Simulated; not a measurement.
# Phonons of Ir-Ag-Ir stack of (111) layers, part 2 of 3

Question: is the lattice of Ir-Ag-Ir stack of (111) layers stable, and if so, what are its coupling constant and resistivity?

DFT PBEsol, scalar-relativistic, plane waves, PAW; PAW set soft_1.

So far. Step 3 (Tight relaxation): Little changed from the start: no atom moved by 0.005 Å and no cell edge by 0.1 %.

**4. Phonons by linear response: q 2×2×1, k 8×8×1**

Couplings are defined for a stable lattice alone, so phonons come first.

The input, input.yaml:

```yaml
crystal:
  lattice:
    - [2.6265679725, -2.6217e-06, 0.0]
    - [-1.3132817157, 2.2746758998, 0.0]
    - [0.0, 0.0, 33.2454533171]
  atoms:
    - { symbol: Ir, position: [0.0, 0.0, 0.1626451089] }
    - { symbol: Ag, position: [0.3333333333, 0.6666666667, 0.2364643648] }
    - { symbol: Ir, position: [0.6666666667, 0.3333333333, 0.3102836206] }
  periodic: [true, true, false]
kpoints:
  mp_grid: { grid: [8, 8, 1] }
hamiltonian:
  xc: pbesol
  pseudopotentials: { kind: paw, paw: { folder: soft_1 }, xc_functional: pbe }
scf:
  occupations: { method: methfessel_paxton, width: 0.2 }
output:
  eigenvalues: true
phonons:
  method: dfpt
  qmesh: [2, 2, 1]
  temperatures: { t_max: 1000, t_step: 50 }
  qpath:
    path:
      - [0.0, 0.0, 0.0]
      - [0.5, 0.0, 0.0]
      - [0.33333333, 0.33333333, 0.0]
      - [0.0, 0.0, 0.0]
    npoints: 10
```

The run is started by

```console
dft run input.yaml --threads 4 --pin off --max-ram 12288MiB --backend cpu --events-out ev --progress --plain --runs-dir out
```

Numbers of over 12 decimals in the logs are rounded to 6 here.

Output:

```text
Warning: crystal.symmetry: narrowed to the stabiliser of the run's FFT grids — unitary ops 12 → 6. A phonons.method: dfpt run fills in the rows of the dynamical matrix that it does not solve by its symmetry operations, which is exact only for operations that map its FFT grids onto themselves: filled in by any other, the frequencies could depend on the order in which like atoms are typed, or, by more than the grids' own error, on where the crystal sits among the grids' points. Excluded: 6 operations. The run can therefore solve more perturbations, solve them on more k-points, or both, and cost more. [rest of the remark cut]
[...]
Crystal: 3 atoms, lattice volume = 198.628 Å³
Basis set: ecut = 420 eV, 3969 PW (Γ), exchange–correlation on 36×36×450 points (8 copies of the dense FFT grid, shifted against one another)
Bands: 32, of which v1, the nominal top of the filled ones, is band 27 counted from 1 (26 counted from 0)
Symmetry: 12 space group operations
k-points: 10 of 64 (irreducible under 6 space group operations, time reversal used)
[...]
SCF iter   1: F=—  HF=-31121.868361 eV  |F-HF|=—  |Δ(HF+E_count)|=         —  Δρ=6.23e-2  dr2=1.83e1  ethr=3.10e-3  ⟨swp⟩=15.4  Hψ=2540  notcnv=0
[...]
SCF iter  15: F=-31120.340834 eV  HF=-31120.340834 eV  |F-HF|=1.09e-11  |Δ(HF+E_count)|=   1.55e-9  S|Δr|=    0.00e0  Δρ=3.52e-8  dr2=4.24e-12  ethr=1.00e-12  ⟨swp⟩=23.9  Hψ=3047  notcnv=0
SCF 1 converged in 15 iterations: F = -31120.340834 eV  dr2 = 4.24e-12
[...]
phonons: the bands overlap, so this run is a metal and interpolates without the dipole-dipole term. If the crystal is really an insulator or semiconductor, its LO-TO splitting is missing
NSCF: frozen V_eff on 10 k-points
WARN: eigensolver did not converge (k=8): 1 band(s) unlocked after 3 eigensolves, warm-restarted (20 sweeps on the last) at ethr=1.96e-12 eV (storage-precision floor; scheduled 1.00e-12 eV) (lowest unlocked band 31, counted from 0; max residual 1.25e-5 eV among the unlocked bands, 1.25e-5 eV over every band; other slots of this pass that fall short are told together in one closing line; warning suppressed until the next SCF loop or pass starts)
[...]
DFPT response loops at q = (0, 0, 0) (fractional): preconditioner auto → none (partly filled bands, converged f_vac=0.730); β = 0.50; Broyden in place of MSR1
[...]
SCF converged after 15 iterations
Stability not checked: this state was not tested for a lower state beside it, because cold or Methfessel-Paxton smearing, or corrected tetrahedra, fill the levels in a way that the test cannot read (fill_not_monotonic; see scf.lower_state_search)
Free energy (F): -31120.340834 eV
[...]
Internal energy: -31120.335792 eV  (E = F + TS)
E sigma→0 (E₀):  -31120.339573 eV
Entropy (-TS):   -0.005041 eV (-1.680 meV/atom)
Fermi energy:    -6.086324 eV
[...]
--- Band table (eV; the first three rows and the last of 10) ---
  k-point 0: bands = [... 23 lower, -8.3629, -8.3629, -6.9744, -5.8116, -5.3154, -5.3154, -5.2244, -5.2244, ... 1 higher]
  k-point 1: bands = [... 23 lower, -7.9673, -7.8706, -7.4501, -7.1949, -5.4613, -5.3636, -5.0150, -3.6025, ... 1 higher]
  k-point 2: bands = [... 23 lower, -8.1077, -7.3517, -6.4119, -6.3687, -5.8147, -5.6656, -4.3534, -1.4965, ... 1 higher]
  k-point 9: bands = [... 23 lower, -7.7965, -7.3446, -6.4504, -6.1535, -0.8555, 0.2296, 1.4362, 1.6025, ... 1 higher]
--- Phonons (Γ-DFPT): 6 representative perturbations + reference (Σ response iterations 39) ---
  ASR residual: 4.306e-5 → 0.000e0 eV/Å²; symmetrization residual: 6.594e-5 eV/Å²
  The last average, over the group as it would stand without the narrowing to the FFT grids, took up to 6.276e-6 eV/Å² of the zone centre's force constants
  ASR residual per site (eV/Å²): 4.31e-5 2.46e-5 4.26e-5
  Γ frequencies (cm⁻¹): 0.00 0.00 0.00 20.78 20.78 63.94 63.94 78.64 166.65
--- Phonons (arbitrary-q DFPT): 2 irreducible q on the 2×2×1 mesh ---
  q = [0.0000, 0.0000, 0.0000] (star 1, of the zone-centre solve; hermiticity 7.89e-6, symmetrization 3.83e-6, taken by the last average 7.29e-7): -0.00 -0.00 0.00 20.78 20.78 63.94 63.94 78.64 166.65
  q = [0.0000, -0.5000, 0.0000] (star 3, 9 solved perturbations in 267 linear systems a pass and spin channel, the states on 34 of 64 k-point pairs; hermiticity 3.06e-6, symmetrization 1.53e-6, taken by the last average 3.16e-7): -8.19 45.44 47.98 76.81 100.37 148.89 191.66 194.07 282.07
  sum rule: each row above includes the acoustic sum rule's correction from the zone centre's row sums; it moved no ω² by more than (0.25 cm⁻¹)²
  mesh force constants: q→R imaginary residual 8.08e-18; ASR residual 4.306e-5 → 0.000e0 eV/Å²; symmetrization residual 1.243e-14 eV/Å²
  interpolated dispersion: 31 rows × 9 modes
  density of states and harmonic sums: on the 28×28×1 q-mesh, interpolated from the force constants of a 2×2×1 supercell (no non-analytic term)
  largest difference from the sums on the solved wave vectors: F 5.02e-2 eV, S 1.03e-4 and C_V 5.27e-5 eV/K
  zero-point energy: 0.062294 eV/cell   skipped modes (ω ≤ 0): 72, of them read as no rigid motion or as one in doubt: 69 (8.839e-1 modes/cell left out, lowest -30.76 cm⁻¹)   left out of the sums: 9.86e-2 of the cell's modes: C_V's classical limit lies that fraction below 3 k_B per atom; for a crystal, a wire or a layer, F and S can be off by more, and a phonons.interpolated_qmesh denser along its periods is the remedy for the sampling
```

Run time: 2.1 min. Hardware: 4 threads of Arm Neoverse V1, shared host; peak memory 1 GiB.

Numbers from this step:

| Quantity | Value |
| --- | --- |
| share of imaginary modes in the plain interpolation between solved wavevectors | 0.0967 |
| highest frequency, solved or plainly interpolated | 282.1 cm⁻¹ |

Solved on the 2×2×1 mesh alone; all other wavevectors are interpolated. Phonon branches along the path, in cm⁻¹:

```
  point  branch 1  branch 2  branch 3  branch 4  branch 5  branch 6  branch 7  branch 8  branch 9
      Γ         0         0         0        21        21        64        64        79       167
halfway       -29        35        58        66       113       123       137       153       204
      M        -8        45        48        77       100       149       192       194       282
halfway        10        40        88        94       115       180       184       185       271
      K        28        28        83       147       151       151       163       238       238
halfway       -31        62        64        74       121       137       147       155       218
      Γ         0         0         0        21        21        64        64        79       167
```

The phonon branches as a text plot (rows in cm⁻¹):

```
    276 |                 **********
    263 |               **          **       **
    250 |             **              ***  **  ***
    236 |           **                   **       **
    223 |                             ***  **       **
    210 |                            *
    197 |         **      ******    *        **
    184 |               ****   ******          ***    ***
    171 |***    **    **          * *****  *********         ****
    158 |   **********         ***    *******     ****   ****
    145 |               *******       *******       *****
    132 |     **  **  **             ***   ****     *****
    119 |       ********           ***       ************  **
    106 |   **  **      *********** *                 *****
     93 |     **                  ***        *******     **
     80 |*******        ***********  ********     ****     ******
     67 |***************        **                  *************
     54 |   **  ****  **********               *****  ***
     41 | **  **  ********  **********     ****          **  ***
     28 | ********                    *****                *****
     15 |*****                     *****   **                ****
      2 |*                      ***                             *
    -11 | **              ******             **              ***
    -24 |   **************                     **************
         Γ                   M           K                      Γ
```

Lowest modes at the softest wavevector of the mesh. Modes at q = (0.500, 0.500, 0.000), with each element's share of the kinetic energy (negative means imaginary):

```
mode  frequency (cm⁻¹)  Ir %  Ag %
   1              -8.2   100     0
   2              45.4    91     9
   3              48.0   100     0
   4              76.8   100     0
   5             100.4    15    85
   6             148.9     0   100
```

Displacements in mode 1 (-8.2 cm⁻¹), the largest set to 1, in the home cell:
```
Ir1 0.00 0.00 1.00
Ag2 0.00 0.00 0.00
Ir3 0.00 0.00 1.00
```

Displacements in mode 6 (148.9 cm⁻¹), the largest set to 1, in the home cell:
```
Ir1  0.01  0.01  0.00
Ag2 -0.58 -1.00  0.00
Ir3 -0.01 -0.01  0.00
```

Among the solved wavevectors the lowest mode, translations apart, is -8.2 cm⁻¹, imaginary.

**5. Lattice stability: q 3×3×1, k 9×9×1**

An imaginary mode on so few k-points may come from the sampling, so the phonons are repeated with another q and k mesh.

Changes to input.yaml since step 4:

```diff
@@ -11,3 +11,3 @@
 kpoints:
-  mp_grid: { grid: [8, 8, 1] }
+  mp_grid: { grid: [9, 9, 1] }
 hamiltonian:
@@ -21,3 +21,3 @@
   method: dfpt
-  qmesh: [2, 2, 1]
+  qmesh: [3, 3, 1]
   temperatures: { t_max: 1000, t_step: 50 }
```

Output:

```text
[...]
Crystal: 3 atoms, lattice volume = 198.628 Å³
Basis set: ecut = 420 eV, 3969 PW (Γ), exchange–correlation on 36×36×450 points (8 copies of the dense FFT grid, shifted against one another)
Bands: 32, of which v1, the nominal top of the filled ones, is band 27 counted from 1 (26 counted from 0)
Symmetry: 12 space group operations
k-points: 12 of 81 (irreducible under 6 space group operations, time reversal used)
[...]
SCF iter   1: F=—  HF=-31121.779425 eV  |F-HF|=—  |Δ(HF+E_count)|=         —  Δρ=6.33e-2  dr2=1.83e1  ethr=3.10e-3  ⟨swp⟩=15.2  Hψ=3072  notcnv=0
[...]
SCF iter  14: F=-31120.474155 eV  HF=-31120.474155 eV  |F-HF|=3.27e-10  |Δ(HF+E_count)|=  9.24e-10  S|Δr|=    0.00e0  Δρ=2.77e-8  dr2=2.81e-12  ethr=1.00e-12  ⟨swp⟩=22.8  Hψ=3604  notcnv=0
SCF 1 converged in 14 iterations: F = -31120.474155 eV  dr2 = 2.81e-12
[...]
SCF converged after 14 iterations
[...]
Free energy (F): -31120.474155 eV
[...]
Internal energy: -31120.463999 eV  (E = F + TS)
E sigma→0 (E₀):  -31120.471616 eV
Entropy (-TS):   -0.010156 eV (-3.385 meV/atom)
Fermi energy:    -6.088242 eV
[...]
--- Band table (eV; the first three rows and the last of 12) ---
  k-point 0: bands = [... 23 lower, -8.5914, -8.5914, -7.0077, -5.8608, -5.4182, -5.4182, -5.3260, -5.3260, ... 1 higher]
  k-point 1: bands = [... 23 lower, -8.3939, -8.2571, -7.4291, -7.1152, -5.5351, -5.4381, -5.1436, -3.8813, ... 1 higher]
  k-point 2: bands = [... 23 lower, -8.1107, -7.5521, -7.1304, -7.0757, -5.8337, -5.6966, -4.5765, -2.0228, ... 1 higher]
  k-point 11: bands = [... 23 lower, -8.4875, -7.7183, -6.3070, -6.3070, 0.0811, 0.0811, 1.2287, 2.0447, ... 1 higher]
[...]
ASR residual: 1.181e-4 → 0.000e0 eV/Å²; symmetrization residual: 7.578e-5 eV/Å²
[...]
ASR residual per site (eV/Å²): 1.18e-4 2.34e-5 1.03e-4
  Γ frequencies (cm⁻¹): 0.00 0.00 0.00 21.79 21.79 48.87 48.87 81.94 170.50
--- Phonons (arbitrary-q DFPT): 3 irreducible q on the 3×3×1 mesh ---
[...]
interpolated dispersion: 31 rows × 9 modes
[...]
```

Wall time 5.1 min (4 threads); peak memory 1.5 GiB; 20 min of CPU time.

This step gave:

- zero point energy: 0.07218 eV/cell
- share of imaginary modes in the plain interpolation between solved wavevectors: 0.0015
- highest frequency, solved or plainly interpolated: 281.3 cm⁻¹

Solved on the 3×3×1 mesh alone; all other wavevectors are interpolated. Phonon branches along the path, in cm⁻¹:

```
  point  branch 1  branch 2  branch 3  branch 4  branch 5  branch 6  branch 7  branch 8  branch 9
      Γ         0         0         0        22        22        49        49        82       170
halfway        35        79        82        83       109       121       137       159       202
      M        71        76       114       117       120       147       196       196       281
halfway        74        78       106       141       145       182       192       193       270
      K        81        81        95       174       177       178       178       237       237
halfway        40        84        98       100       123       135       149       162       216
      Γ         0         0         0        22        22        49        49        82       170
```

The phonon branches as a text plot (rows in cm⁻¹):

```
    275 |                 **********
    263 |               **          **
    252 |             **              **   *******
    240 |                               ***       **
    228 |           **                  *
    216 |                             **   **       **
    204 |         **                 *       **
    192 |               **************                ***
    180 |             ****         *  ************
    168 |*********  ****          *   *******     **       ******
    157 |       ******         ***  **       **   *********
    145 |               *******    **               **   **
    133 |     **  **  **        ***            ***  **
    121 |         **************                  *******
    109 |       ****  **************         *******  ***  **
     97 |   **  **  ****            *********       **   **
     85 |***  **************         ****************************
     73 |   ******          *************  **         ***  **
     62 | ****  **      ****                 *****       *******
     50 |***  **      **                          **       ******
     38 | ****    ****                              **     *****
     26 |***    **                                    *****  ****
     14 | ******                                           **
      2 |***                                                 ****
         Γ                   M           K                      Γ
```

The modes has structure finer than the step of the table below, so its rows give means over 10 cm⁻¹, whole bins alone (the curve runs from -14.1 to 299 cm⁻¹). Peaks (cm⁻¹: height): Ag 113.9: 0.0299, 123.7: 0.0267, 149.3: 0.0229, 159.1: 0.0319, 196.6: 0.0116, 235.9: 0.0110, 255.6: 0.0221; Ir 84.3: 0.136, 98.1: 0.0375, 111.9: 0.0529, 184.7: 0.0630.

Phonopy on the run's constants, 21x21x1 mesh, Gaussian sigma 2.2 cm⁻¹. Table of modes by wavenumber; means over each step; values in 1/cm⁻¹/cell:

```
wavenumber (cm⁻¹)       Ag       Ir
                0   4.0e-4  0.00145
               10   9.7e-4  0.00336
               20  0.00186  0.00705
               30  0.00294   0.0135
               40  0.00340   0.0153
               50  0.00530   0.0214
               60  0.00751   0.0275
               70  0.00635   0.0364
               80  0.00872   0.0859
               90  0.00611   0.0417
              100   0.0149   0.0286
              110   0.0228   0.0441
              120   0.0227   0.0445
              130   0.0161   0.0306
              140   0.0119   0.0216
              150   0.0173   0.0203
              160   0.0255   0.0279
              170   0.0173   0.0256
              180   0.0103   0.0408
              190  0.00813   0.0520
              200  0.00792  0.00930
              210  0.00677   2.0e-4
              220  0.00756   1.1e-4
              230  0.00522   5.7e-5
              240  0.00738   7.0e-5
              250   0.0151   1.3e-4
              260   0.0180   1.4e-4
              270   0.0136   9.3e-5
              280  0.00792   5.2e-5
              290   9.0e-5   2.0e-7
```

No LO-TO term; unit eigenvectors of the mass-weighted matrix. Modes at Γ, with each element's share of the kinetic energy:

```
mode  frequency (cm⁻¹)  symmetry  Ir %  Ag %
   1               0.0   unnamed    78    22
   2               0.0   unnamed    78    22
   3               0.0   unnamed    78    22
   4              21.8        Eg   100     0
   5              21.8        Eg   100     0
   6              48.9        Eu    22    78
   7              48.9        Eu    22    78
   8              81.9       A1g   100     0
   9             170.5       A2u    22    78
```

Displacements in mode 5 (21.8 cm⁻¹), the largest set to 1:
```
Ir1 -0.02 -1.00  0.00
Ag2  0.00  0.00  0.00
Ir3  0.02  1.00  0.00
```

Displacements in mode 9 (170.5 cm⁻¹), the largest set to 1:
```
Ir1  0.00  0.00 -0.28
Ag2  0.00  0.00  1.00
Ir3  0.00  0.00 -0.28
```

Among the solved wavevectors the lowest mode, translations apart, is 21.8 cm⁻¹, so these are real on this k mesh. This mesh lacks the wavevector at which the coarser one was unstable.

(Part 2 of 3 ends here.)

[Logs are printed without paths, hosts, clocks, repeated set-up lines and the standing remarks that a program may print on its own settings, such as how far it seeks lower states.]

[Hosts, paths, dates, database ids (printed as entryN), source tags and the programs' standing remarks are cut or masked in the printed files.]
